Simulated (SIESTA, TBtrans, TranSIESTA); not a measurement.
# Co chain with one bond drawn out by 0.3 Å: electron transport, first of a series

Aim: the trend of the conductance over a series that starts from Co chain with one bond drawn out by 0.3 Å. The current runs along the third cell vector; the first and last atoms are layers of the leads.

Main program and level: SIESTA 5.4.2, TranSIESTA 5.4.2 and TBtrans 5.4.2; PBEsol, numerical atomic orbitals (DZP), PseudoDojo norm-conserving files converted to PSML; Green functions with half-infinite leads, in the first sound run; inputs show where later runs differ.

Most raw output is cut from this account.

### Step 1. The starting structure

The cell holds 12 atoms: 12 Co. Cell: a = 9.000 Å, b = 9.000 Å, c = 26.100 Å, α = 90.0°, β = 90.0°, γ = 90.0°. Regions: left electrode layer, 4 atoms (4 Co); scattering region, 4 atoms (4 Co); right electrode layer, 4 atoms (4 Co). Vacuum lies along a and b. The structure's axis is c.

As a file:

```
Co
1.0
     9.00000    0.00000    0.00000
     0.00000    9.00000    0.00000
     0.00000    0.00000   26.10000
Co
12
Cartesian
  4.5000 4.5000 1.0750
  4.5000 4.5000 3.2250
  4.5000 4.5000 5.3750
  4.5000 4.5000 7.5250
  4.5000 4.5000 9.6750
  4.5000 4.5000 11.8250
  4.5000 4.5000 14.2750
  4.5000 4.5000 16.4250
  4.5000 4.5000 18.5750
  4.5000 4.5000 20.7250
  4.5000 4.5000 22.8750
  4.5000 4.5000 25.0250
```

### Step 2. Bulk run of the lead

First the electrode alone: a periodic run of one principal layer, saved for the self-energies. Its Fermi level is the reference for all that follows.

File ELEC.fdf:

```
SystemLabel ELEC
NumberOfAtoms 4
NumberOfSpecies 1
%block ChemicalSpeciesLabel
  1 27 Co
%endblock ChemicalSpeciesLabel
LatticeConstant 1.0 Ang
%block LatticeVectors
  9.000000 0.000000 0.000000
  0.000000 9.000000 0.000000
  0.000000 0.000000 8.600000
%endblock LatticeVectors
AtomicCoordinatesFormat Ang
%block AtomicCoordinatesAndAtomicSpecies
  4.500000 4.500000 1.075000 1
  4.500000 4.500000 3.225000 1
  4.500000 4.500000 5.375000 1
  4.500000 4.500000 7.525000 1
%endblock AtomicCoordinatesAndAtomicSpecies
%block DM.InitSpin
  1 2.00
  2 2.00
  3 2.00
  4 2.00
%endblock DM.InitSpin
XC.Functional GGA
XC.Authors PBEsol
PAO.BasisSize DZP
PAO.EnergyShift 0.01 Ry
PAO.SplitNorm 0.15
Mesh.Cutoff 300 Ry
ElectronicTemperature 300 K
Spin polarized
MaxSCFIterations 200
SCF.MustConverge true
SCF.DM.Tolerance 0.0001
SCF.H.Tolerance 0.001 eV
SCF.Mixer.Method Pulay
SCF.Mixer.Weight 0.05
SCF.Mixer.History 10
WriteMullikenPop 1
%block kgrid.MonkhorstPack
  1 0 0 0.0
  0 1 0 0.0
  0 0 36 0.0
%endblock kgrid.MonkhorstPack
Diag.ParallelOverK true
TS.HS.Save true
TS.DE.Save true
```

Launch:

```console
OMP_NUM_THREADS=1 mpirun -n 4 siesta ELEC.fdf > s0.lead.out
```

The job ended after 5 s (4 MPI ranks of Arm Neoverse V2, shared host; peak memory 0.74 GiB).

This step gave:

```
free energy                                    : -16610.3562 eV
Fermi energy                                   : -3.336 eV
orbitals                                       : 76
largest coupling past the next principal layer : 0 eV
```

SIESTA lists orbital radii in bohr. The longest on the lead's atoms, 6.36 bohr, is 3.36 Å, so two such orbitals overlap up to 6.73 Å; the nearest atoms of layers two apart are 10.75 Å apart. The projectors of the pseudopotentials let the Hamiltonian reach a little farther than the overlap.

A principal layer may touch only the next one. The stored Hamiltonian has no element past the next layer.

### Step 3. Self-consistent junction, 0 V, case stretch 0.3 Å

This step: PBEsol, numerical atomic orbitals (DZP), PseudoDojo norm-conserving files converted to PSML; open system by non-equilibrium Green functions (TranSIESTA 5.4.2).

Now the junction itself. A periodic cycle gives a start, then the density is found from Green functions with open boundaries, summed on a complex contour that starts below the deepest valence shell.

File DEV.fdf:

```
SystemLabel DEV
NumberOfAtoms 12
NumberOfSpecies 1
%block ChemicalSpeciesLabel
  1 27 Co
%endblock ChemicalSpeciesLabel
LatticeConstant 1.0 Ang
%block LatticeVectors
  9.000000 0.000000 0.000000
  0.000000 9.000000 0.000000
  0.000000 0.000000 26.100000
%endblock LatticeVectors
AtomicCoordinatesFormat Ang
%block AtomicCoordinatesAndAtomicSpecies
  4.500000 4.500000 1.075000 1
  4.500000 4.500000 3.225000 1
  4.500000 4.500000 5.375000 1
  4.500000 4.500000 7.525000 1
  4.500000 4.500000 9.675000 1
  4.500000 4.500000 11.825000 1
  4.500000 4.500000 14.275000 1
  4.500000 4.500000 16.425000 1
  4.500000 4.500000 18.575000 1
  4.500000 4.500000 20.725000 1
  4.500000 4.500000 22.875000 1
  4.500000 4.500000 25.025000 1
%endblock AtomicCoordinatesAndAtomicSpecies
%block DM.InitSpin
  1 2.00
  2 2.00
  3 2.00
  4 2.00
  5 2.00
  6 2.00
  7 2.00
  8 2.00
  9 2.00
  10 2.00
  11 2.00
  12 2.00
%endblock DM.InitSpin
XC.Functional GGA
XC.Authors PBEsol
PAO.BasisSize DZP
PAO.EnergyShift 0.01 Ry
PAO.SplitNorm 0.15
Mesh.Cutoff 300 Ry
ElectronicTemperature 300 K
Spin polarized
MaxSCFIterations 200
SCF.MustConverge true
SCF.DM.Tolerance 0.002
SCF.H.Tolerance 0.03 eV
TS.SCF.DM.Tolerance 0.0001
TS.SCF.H.Tolerance 2.205e-04 Ry
SCF.Mixer.Method Pulay
SCF.Mixer.Weight 0.05
SCF.Mixer.History 10
WriteMullikenPop 1
%block kgrid.MonkhorstPack
  1 0 0 0.0
  0 1 0 0.0
  0 0 6 0.0
%endblock kgrid.MonkhorstPack
%block TS.Elecs
  Left
  Right
%endblock TS.Elecs
%block TS.Elec.Left
  HS ELEC.TSHS
  DM-init bulk
  chemical-potential Left
  semi-inf-direction -A3
  electrode-position 1
  bulk true
  Eta 0.0001 eV
  Out-of-core true
  tbt.Out-of-core false
%endblock TS.Elec.Left
%block TS.Elec.Right
  HS ELEC.TSHS
  DM-init bulk
  chemical-potential Right
  semi-inf-direction +A3
  electrode-position end -1
  bulk true
  Eta 0.0001 eV
  Out-of-core true
  tbt.Out-of-core false
%endblock TS.Elec.Right
%block TS.ChemPots
  Left
  Right
%endblock TS.ChemPots
%block TS.ChemPot.Left
  mu V/2
  contour.eq
    begin
      C-Left
      T-Left
    end
%endblock TS.ChemPot.Left
%block TS.Contour.C-Left
  part circle
  from -120.0 eV + V/2 to -10 kT + V/2
  points 40
  method g-legendre
%endblock TS.Contour.C-Left
%block TS.Contour.T-Left
  part tail
  from prev to inf
  points 10
  method g-fermi
%endblock TS.Contour.T-Left
%block TS.ChemPot.Right
  mu -V/2
  contour.eq
    begin
      C-Right
      T-Right
    end
%endblock TS.ChemPot.Right
%block TS.Contour.C-Right
  part circle
  from -120.0 eV - V/2 to -10 kT - V/2
  points 40
  method g-legendre
%endblock TS.Contour.C-Right
%block TS.Contour.T-Right
  part tail
  from prev to inf
  points 10
  method g-fermi
%endblock TS.Contour.T-Right
TS.Elecs.Neglect.Principal true
TS.Contours.Eq.Pole 2.5 eV
%block TS.Contours.nEq
  neq
%endblock TS.Contours.nEq
%block TS.Contour.nEq.neq
  part line
  from -|V|/2 - 5 kT to |V|/2 + 5 kT
  delta 0.02 eV
  method mid-rule
%endblock TS.Contour.nEq.neq
SaveElectrostaticPotential true
DM.UseSaveDM true
SolutionMethod transiesta
TS.Voltage 0 eV
TS.SCF.dQ.Converge false
TS.Contours.nEq.Eta 0.005 eV
```

Launch:

```console
OMP_NUM_THREADS=1 mpirun -n 4 siesta DEV.fdf > s0.scf0.out
```

Elapsed: 51 s, on 4 MPI ranks; peak memory 1.1 GiB.

This step gave:

```yaml
orbitals: 228
excess_charge_of_the_open_region: -0.00198 e
```

Mulliken moment by atom:

| atom | Mulliken moment (μB) |
| --- | --- |
| Co1 | 2.28 |
| Co2 | 2.28 |
| Co3 | 2.28 |
| Co4 | 2.29 |
| Co5 | 2.28 |
| Co6 | 2.36 |
| Co7 | 2.36 |
| Co8 | 2.28 |
| Co9 | 2.29 |
| Co10 | 2.28 |
| Co11 | 2.28 |
| Co12 | 2.28 |

The open region is not held to a fixed charge; it ends 0.0020 electron under neutrality, which is small.

### Step 4. Transmission at zero bias, case stretch 0.3 Å

This step: PBEsol, numerical atomic orbitals (DZP), PseudoDojo norm-conserving files converted to PSML; open system by non-equilibrium Green functions (TBtrans 5.4.2).

T(E) comes from the Green function of the saved Hamiltonian with both leads attached, energy by energy.

File TBT.fdf:

```
TS.Voltage 0 eV
%block TBT.k
  1 0 0 0.0
  0 1 0 0.0
  0 0 1 0.0
%endblock TBT.k
%block TBT.Contour.line
  from -2.0125 eV to 2.0125 eV
  delta 0.025 eV
  method mid-rule
%endblock TBT.Contour.line
TBT.T.Bulk true
TBT.DOS.Gf true
TBT.T.Eig 3
TBT.Elecs.Eta 0.0001 eV
TBT.DOS.A true
TBT.Current.Orb true
%include DEV.fdf
```

Launch:

```console
OMP_NUM_THREADS=1 mpirun -n 4 tbtrans TBT.fdf > s0.tbt0.out
```

Wall time 4.3 s (4 MPI ranks); peak memory 0.18 GiB.

Numbers from this step:

```
transmission of spin up   : 0.9999
transmission of spin down : 4.178
open channels, spin up    : 0.9998
open channels, spin down  : 5.992
conductance               : 2.571 G₀
thermopower               : -0.1329 μV/K
```

Each spin. The transmission by energy, zero at the Fermi level:

| energy (eV) | up | down |
| --- | --- | --- |
| -2.000 | 3.27 | 0.956 |
| -1.800 | 3.34 | 0.965 |
| -1.600 | 3.31 | 0.983 |
| -1.400 | 3.15 | 1.18 |
| -1.200 | 2.80 | 1.71 |
| -1.000 | 2.11 | 2.09 |
| -0.800 | 0.999 | 2.52 |
| -0.600 | 0.999 | 2.66 |
| -0.400 | 0.999 | 2.87 |
| -0.200 | 1.000 | 3.05 |
| 0.000 | 1.000 | 4.18 |
| 0.200 | 1.000 | 3.84 |
| 0.400 | 1.000 | 3.34 |
| 0.600 | 1.000 | 3.35 |
| 0.800 | 0.999 | 3.28 |
| 1.000 | 0.998 | 3.04 |
| 1.200 | 0.997 | 2.34 |
| 1.400 | 0.995 | 0.998 |
| 1.600 | 0.993 | 0.996 |
| 1.800 | 2.83 | 0.993 |
| 2.000 | 2.90 | 2.45 |

Mulliken DOS an atom, spin up over height of the atomic layer and energy from the Fermi level.

Ten even steps from '_' (0.08 states/eV) to '@' (1.65 states/eV), each cell a mean:
```
--------
==++++==
________
________
________
________
________
________
________
________
________
________
________
________
________
........
@@****@@
@@####@@
########
++####++
==####==
--####--
```
Columns: height of the atomic layer (Å) from 9.68 to 16.4 (not evenly spaced); rows upwards: energy from the Fermi level (eV) from -2 to 2.

Mulliken DOS an atom, spin down over height of the atomic layer and energy from the Fermi level.

Ten even steps from '_' (0.07 states/eV) to '@' (5.44 states/eV), each cell a mean:
```
________
________
________
________
........
::....::
::....::
........
........
@@****@@
--@@@@--
@@@@@@@@
::::::::
__::::__
__::::__
..::::..
::::::::
--::::--
==::::==
==....==
________
________
```
Columns: height of the atomic layer (Å) from 9.68 to 16.4 (not evenly spaced); rows upwards: energy from the Fermi level (eV) from -2 to 2.

Each spin. Table of open channels of the lead by energy, zero at the Fermi level:

| energy (eV) | up | down |
| --- | --- | --- |
| -2.000 | 4.00 | 1.000 |
| -1.900 | 4.00 | 1.000 |
| -1.800 | 4.00 | 1.000 |
| -1.700 | 4.00 | 1.000 |
| -1.600 | 4.00 | 2.99 |
| -1.500 | 4.00 | 3.00 |
| -1.400 | 4.00 | 3.99 |
| -1.300 | 4.00 | 4.00 |
| -1.200 | 4.00 | 4.00 |
| -1.100 | 4.00 | 4.00 |
| -1.000 | 4.00 | 4.00 |
| -0.900 | 3.00 | 4.00 |
| -0.800 | 1.000 | 4.00 |
| -0.700 | 1.000 | 4.00 |
| -0.600 | 1.000 | 4.00 |
| -0.500 | 1.000 | 4.00 |
| -0.400 | 1.000 | 4.00 |
| -0.300 | 1.000 | 4.00 |
| -0.200 | 1.000 | 4.00 |
| -0.100 | 1.000 | 5.99 |
| 0.000 | 1.000 | 5.99 |
| 0.100 | 1.000 | 5.99 |
| 0.200 | 1.000 | 5.99 |
| 0.300 | 1.000 | 5.99 |
| 0.400 | 1.000 | 4.00 |
| 0.500 | 1.000 | 4.00 |
| 0.600 | 1.000 | 4.00 |
| 0.700 | 1.000 | 4.00 |
| 0.800 | 1.000 | 4.00 |
| 0.900 | 1.000 | 4.00 |
| 1.000 | 1.000 | 4.00 |
| 1.100 | 1.000 | 4.00 |
| 1.200 | 1.000 | 3.00 |
| 1.300 | 1.000 | 1.000 |
| 1.400 | 1.000 | 1.000 |
| 1.500 | 1.000 | 1.000 |
| 1.600 | 1.000 | 1.000 |
| 1.700 | 3.00 | 1.000 |
| 1.800 | 3.00 | 1.000 |
| 1.900 | 3.00 | 1.000 |
| 2.000 | 3.00 | 3.00 |

The density of states has structure finer than the step of the table below, so its rows give means over 0.1 eV, whole bins alone (the curve runs from -2 to 2 eV). Peaks (eV: height): up -1.10: 5.80, 1.68: 5.27; down -1.38: 7.69, -0.15: 25.6, 0.30: 24.8.

Each spin; device region. Table of density of states by energy, zero at the Fermi level; means over each step; values in states/eV:

| energy (eV) | up | down |
| --- | --- | --- |
| -1.9 | 4.07 | 0.431 |
| -1.8 | 4.15 | 0.423 |
| -1.7 | 4.29 | 0.983 |
| -1.6 | 4.48 | 6.20 |
| -1.5 | 4.72 | 6.45 |
| -1.4 | 5.01 | 7.04 |
| -1.3 | 5.33 | 7.31 |
| -1.2 | 5.63 | 6.51 |
| -1.1 | 5.78 | 5.76 |
| -1.0 | 5.44 | 5.12 |
| -0.9 | 3.37 | 4.62 |
| -0.8 | 0.649 | 4.25 |
| -0.7 | 0.433 | 3.90 |
| -0.6 | 0.417 | 3.68 |
| -0.5 | 0.403 | 3.52 |
| -0.4 | 0.392 | 3.41 |
| -0.3 | 0.382 | 3.34 |
| -0.2 | 0.374 | 10.9 |
| -0.1 | 0.367 | 22.3 |
| 0.0 | 0.361 | 15.1 |
| 0.1 | 0.355 | 13.5 |
| 0.2 | 0.350 | 18.5 |
| 0.3 | 0.346 | 20.5 |
| 0.4 | 0.343 | 3.70 |
| 0.5 | 0.340 | 3.83 |
| 0.6 | 0.337 | 3.99 |
| 0.7 | 0.335 | 4.18 |
| 0.8 | 0.333 | 4.40 |
| 0.9 | 0.332 | 4.63 |
| 1.0 | 0.331 | 4.80 |
| 1.1 | 0.330 | 4.63 |
| 1.2 | 0.329 | 3.16 |
| 1.3 | 0.329 | 0.823 |
| 1.4 | 0.330 | 0.332 |
| 1.5 | 0.330 | 0.332 |
| 1.6 | 0.334 | 0.333 |
| 1.7 | 3.85 | 0.335 |
| 1.8 | 3.04 | 0.337 |
| 1.9 | 2.53 | 0.339 |

The eigenchannel transmission by energy, zero at the Fermi level:

| energy (eV) | channel 1 up | channel 2 up | channel 3 up | channel 1 down | channel 2 down | channel 3 down |
| --- | --- | --- | --- | --- | --- | --- |
| -2.0000 | 0.998 | 0.806 | 0.806 | 0.956 | 5.1e-12 | 5.1e-12 |
| -1.7500 | 0.998 | 0.826 | 0.826 | 0.968 | 4.5e-10 | 4.5e-10 |
| -1.5000 | 0.998 | 0.796 | 0.796 | 0.979 | 0.00914 | 0.00914 |
| -1.2500 | 0.999 | 0.703 | 0.703 | 0.988 | 0.280 | 0.165 |
| -1.0000 | 0.999 | 0.466 | 0.466 | 0.990 | 0.393 | 0.353 |
| -0.7500 | 0.999 | 8.1e-9 | 8.1e-9 | 0.992 | 0.502 | 0.502 |
| -0.5000 | 0.999 | 1.9e-10 | 1.9e-10 | 0.994 | 0.615 | 0.615 |
| -0.2500 | 1.000 | 3.5e-11 | 3.5e-11 | 0.996 | 0.694 | 0.694 |
| 0.0000 | 1.000 | 1.4e-11 | 1.4e-11 | 0.997 | 0.749 | 0.749 |
| 0.2500 | 1.000 | 9.5e-12 | 9.5e-12 | 0.999 | 0.788 | 0.788 |
| 0.5000 | 1.000 | 9.8e-12 | 9.8e-12 | 1.000 | 0.814 | 0.814 |
| 0.7500 | 0.999 | 1.5e-11 | 1.5e-11 | 1.000 | 0.827 | 0.827 |
| 1.0000 | 0.998 | 3.9e-11 | 3.9e-11 | 1.000 | 0.813 | 0.813 |
| 1.2500 | 0.997 | 2.0e-10 | 2.0e-10 | 0.999 | 0.450 | 0.450 |
| 1.5000 | 0.994 | 4.6e-9 | 4.6e-9 | 0.997 | 9.1e-9 | 9.1e-9 |
| 1.7500 | 0.991 | 0.892 | 0.892 | 0.994 | 9.6e-9 | 9.6e-9 |
| 2.0000 | 0.985 | 0.958 | 0.958 | 0.989 | 0.730 | 0.730 |

The conductance is 2.57 G0. The largest eigenchannels at the Fermi level pass 1.00, 1.00, 0.75 and 0.75; of T(E_F) = 5.18, 1.7 runs in channels that were not listed. By hand: With G0 = 2e²/h = 77.48 µS, G = 2.57 × 77.48 µS = 199 µS, a resistance of 5.02 kΩ.

### Step 5. The junction at zero bias, case stretch 0.7 Å

This step: PBEsol, numerical atomic orbitals (DZP), PseudoDojo norm-conserving files converted to PSML; open system by non-equilibrium Green functions (TranSIESTA 5.4.2).

Changed here: stretch 0.7 Å.

DEV.fdf, as its differences from that of step 3:

```diff
@@ -10,3 +10,3 @@
   0.000000 9.000000 0.000000
-  0.000000 0.000000 26.100000
+  0.000000 0.000000 26.500000
 %endblock LatticeVectors
@@ -20,8 +20,8 @@
   4.500000 4.500000 11.825000 1
-  4.500000 4.500000 14.275000 1
-  4.500000 4.500000 16.425000 1
-  4.500000 4.500000 18.575000 1
-  4.500000 4.500000 20.725000 1
-  4.500000 4.500000 22.875000 1
-  4.500000 4.500000 25.025000 1
+  4.500000 4.500000 14.675000 1
+  4.500000 4.500000 16.825000 1
+  4.500000 4.500000 18.975000 1
+  4.500000 4.500000 21.125000 1
+  4.500000 4.500000 23.275000 1
+  4.500000 4.500000 25.425000 1
 %endblock AtomicCoordinatesAndAtomicSpecies
```

Launch:

```console
OMP_NUM_THREADS=1 mpirun -n 4 siesta DEV.fdf > s1.scf0.out
```

It took 47 s on 4 MPI ranks; peak memory 1.1 GiB.

Mulliken moment by atom:

| atom | Mulliken moment (μB) |
| --- | --- |
| Co1 | 2.28 |
| Co2 | 2.28 |
| Co3 | 2.28 |
| Co4 | 2.30 |
| Co5 | 2.27 |
| Co6 | 2.44 |
| Co7 | 2.44 |
| Co8 | 2.27 |
| Co9 | 2.30 |
| Co10 | 2.28 |
| Co11 | 2.28 |
| Co12 | 2.28 |

The open region is not held to a fixed charge; it ends 2.7e-4 electron over neutrality, which is small.

### Step 6. Transmission at zero bias, case stretch 0.7 Å

This step: PBEsol, numerical atomic orbitals (DZP), PseudoDojo norm-conserving files converted to PSML; open system by non-equilibrium Green functions (TBtrans 5.4.2).

TBT.fdf is that of step 4.

Launch:

```console
OMP_NUM_THREADS=1 mpirun -n 4 tbtrans TBT.fdf > s1.tbt0.out
```

Elapsed: 4.4 s, on 4 MPI ranks; peak memory 0.19 GiB.

Each spin. The transmission by energy, zero at the Fermi level:

| energy (eV) | up | down |
| --- | --- | --- |
| -2.000 | 1.62 | 0.721 |
| -1.800 | 1.68 | 0.766 |
| -1.600 | 1.63 | 0.858 |
| -1.400 | 1.49 | 0.900 |
| -1.200 | 1.31 | 0.908 |
| -1.000 | 1.13 | 0.947 |
| -0.800 | 0.976 | 1.03 |
| -0.600 | 0.980 | 1.10 |
| -0.400 | 0.984 | 1.22 |
| -0.200 | 0.988 | 1.36 |
| 0.000 | 0.991 | 1.59 |
| 0.200 | 0.994 | 1.70 |
| 0.400 | 0.997 | 1.79 |
| 0.600 | 0.999 | 1.87 |
| 0.750 | 1.000 | 1.89 |
| 0.800 | 1.000 | 1.89 |
| 1.000 | 1.000 | 1.83 |
| 1.200 | 0.998 | 1.51 |
| 1.400 | 0.995 | 0.998 |
| 1.600 | 0.990 | 0.993 |
| 1.800 | 1.99 | 0.985 |
| 2.000 | 2.30 | 1.34 |

The conductance is 1.29 G0, 0.50 times that of the case stretch 0.3 Å. The largest eigenchannels at the Fermi level pass 0.99, 0.97, 0.19 and 0.19; of T(E_F) = 2.58, 0.25 runs in channels that were not listed.

### Step 7. Self-consistent junction, 0 V, case stretch 1.2 Å

This step: PBEsol, numerical atomic orbitals (DZP), PseudoDojo norm-conserving files converted to PSML; open system by non-equilibrium Green functions (TranSIESTA 5.4.2).

Changed here: stretch 1.2 Å.

DEV.fdf, as its differences from that of step 5:

```diff
@@ -10,3 +10,3 @@
   0.000000 9.000000 0.000000
-  0.000000 0.000000 26.500000
+  0.000000 0.000000 27.000000
 %endblock LatticeVectors
@@ -20,8 +20,8 @@
   4.500000 4.500000 11.825000 1
-  4.500000 4.500000 14.675000 1
-  4.500000 4.500000 16.825000 1
-  4.500000 4.500000 18.975000 1
-  4.500000 4.500000 21.125000 1
-  4.500000 4.500000 23.275000 1
-  4.500000 4.500000 25.425000 1
+  4.500000 4.500000 15.175000 1
+  4.500000 4.500000 17.325000 1
+  4.500000 4.500000 19.475000 1
+  4.500000 4.500000 21.625000 1
+  4.500000 4.500000 23.775000 1
+  4.500000 4.500000 25.925000 1
 %endblock AtomicCoordinatesAndAtomicSpecies
```

Launch:

```console
OMP_NUM_THREADS=1 mpirun -n 4 siesta DEV.fdf > s2.scf0.out
```

Run time: 46 s. Hardware: 4 MPI ranks; peak memory 1.1 GiB.

Mulliken moment by atom:

| atom | Mulliken moment (μB) |
| --- | --- |
| Co1 | 2.28 |
| Co2 | 2.28 |
| Co3 | 2.28 |
| Co4 | 2.31 |
| Co5 | 2.28 |
| Co6 | 2.49 |
| Co7 | 2.49 |
| Co8 | 2.28 |
| Co9 | 2.31 |
| Co10 | 2.28 |
| Co11 | 2.28 |
| Co12 | 2.28 |

The open region is not held to a fixed charge; it ends 0.0051 electron under neutrality, which is small. The largest force on an atom between the electrode layers and over 3 Å from them is 1.2 eV/Å, so this geometry lies well off its minimum at this level.

### Step 8. T(E) at 0 V, case stretch 1.2 Å

This step: PBEsol, numerical atomic orbitals (DZP), PseudoDojo norm-conserving files converted to PSML; open system by non-equilibrium Green functions (TBtrans 5.4.2).

TBT.fdf is that of step 6.

Launch:

```console
OMP_NUM_THREADS=1 mpirun -n 4 tbtrans TBT.fdf > s2.tbt0.out
```

Run time: 4.4 s. Hardware: 4 MPI ranks; peak memory 0.2 GiB.

Each spin. Table of transmission by energy, zero at the Fermi level:

| energy (eV) | up | down |
| --- | --- | --- |
| -2.000 | 0.667 | 0.323 |
| -1.800 | 0.726 | 0.373 |
| -1.600 | 0.769 | 0.455 |
| -1.400 | 0.798 | 0.561 |
| -1.200 | 0.815 | 0.581 |
| -1.000 | 0.821 | 0.605 |
| -0.800 | 0.818 | 0.639 |
| -0.600 | 0.839 | 0.677 |
| -0.400 | 0.858 | 0.724 |
| -0.200 | 0.877 | 0.773 |
| 0.000 | 0.896 | 0.833 |
| 0.200 | 0.914 | 0.896 |
| 0.400 | 0.931 | 0.965 |
| 0.600 | 0.948 | 1.04 |
| 0.800 | 0.963 | 1.10 |
| 1.000 | 0.977 | 1.15 |
| 1.200 | 0.988 | 1.10 |
| 1.400 | 0.996 | 0.994 |
| 1.600 | 1.000 | 1.000 |
| 1.800 | 1.29 | 0.998 |
| 2.000 | 1.50 | 1.05 |

The conductance is 0.864 G0, 0.34 times that of the case stretch 0.3 Å. The largest eigenchannels at the Fermi level pass 0.90 and 0.81. By hand: Mott's formula S = −(π²k²T/3e) d ln T/dE has the factor 7.33 µV/K × eV at 300 K; T(−0.05 eV) = 1.709 and T(+0.05 eV) = 1.748 give a slope of 0.228 per eV and S ≈ -1.67 µV/K, against -1.67 from the full integral.

### Step 9. The junction at zero bias, case stretch 1.8 Å

This step: PBEsol, numerical atomic orbitals (DZP), PseudoDojo norm-conserving files converted to PSML; open system by non-equilibrium Green functions (TranSIESTA 5.4.2).

Changed here: stretch 1.8 Å.

DEV.fdf, as its differences from that of step 7:

```diff
@@ -10,3 +10,3 @@
   0.000000 9.000000 0.000000
-  0.000000 0.000000 27.000000
+  0.000000 0.000000 27.600000
 %endblock LatticeVectors
@@ -20,8 +20,8 @@
   4.500000 4.500000 11.825000 1
-  4.500000 4.500000 15.175000 1
-  4.500000 4.500000 17.325000 1
-  4.500000 4.500000 19.475000 1
-  4.500000 4.500000 21.625000 1
-  4.500000 4.500000 23.775000 1
-  4.500000 4.500000 25.925000 1
+  4.500000 4.500000 15.775000 1
+  4.500000 4.500000 17.925000 1
+  4.500000 4.500000 20.075000 1
+  4.500000 4.500000 22.225000 1
+  4.500000 4.500000 24.375000 1
+  4.500000 4.500000 26.525000 1
 %endblock AtomicCoordinatesAndAtomicSpecies
```

Launch:

```console
OMP_NUM_THREADS=1 mpirun -n 4 siesta DEV.fdf > s3.scf0.out
```

The job ended after 87 s (4 MPI ranks; peak memory 1.1 GiB).

Mulliken moment by atom:

| atom | Mulliken moment (μB) |
| --- | --- |
| Co1 | 2.28 |
| Co2 | 2.28 |
| Co3 | 2.28 |
| Co4 | 2.32 |
| Co5 | 2.28 |
| Co6 | 2.51 |
| Co7 | 2.51 |
| Co8 | 2.28 |
| Co9 | 2.32 |
| Co10 | 2.28 |
| Co11 | 2.28 |
| Co12 | 2.28 |

The open region is not held to a fixed charge; it ends 0.012 electron under neutrality, which is small. The largest force on an atom between the electrode layers and over 3 Å from them is 1.7 eV/Å, so this geometry lies well off its minimum at this level.

(Part 1 of 2 ends here.)

[Logs are printed without paths, hosts, clocks, repeated set-up lines and the standing remarks that a program may print on its own settings, such as how far it seeks lower states.]

[Hosts, paths, dates, database ids (printed as entryN), source tags and the programs' standing remarks are cut or masked in the printed files.]
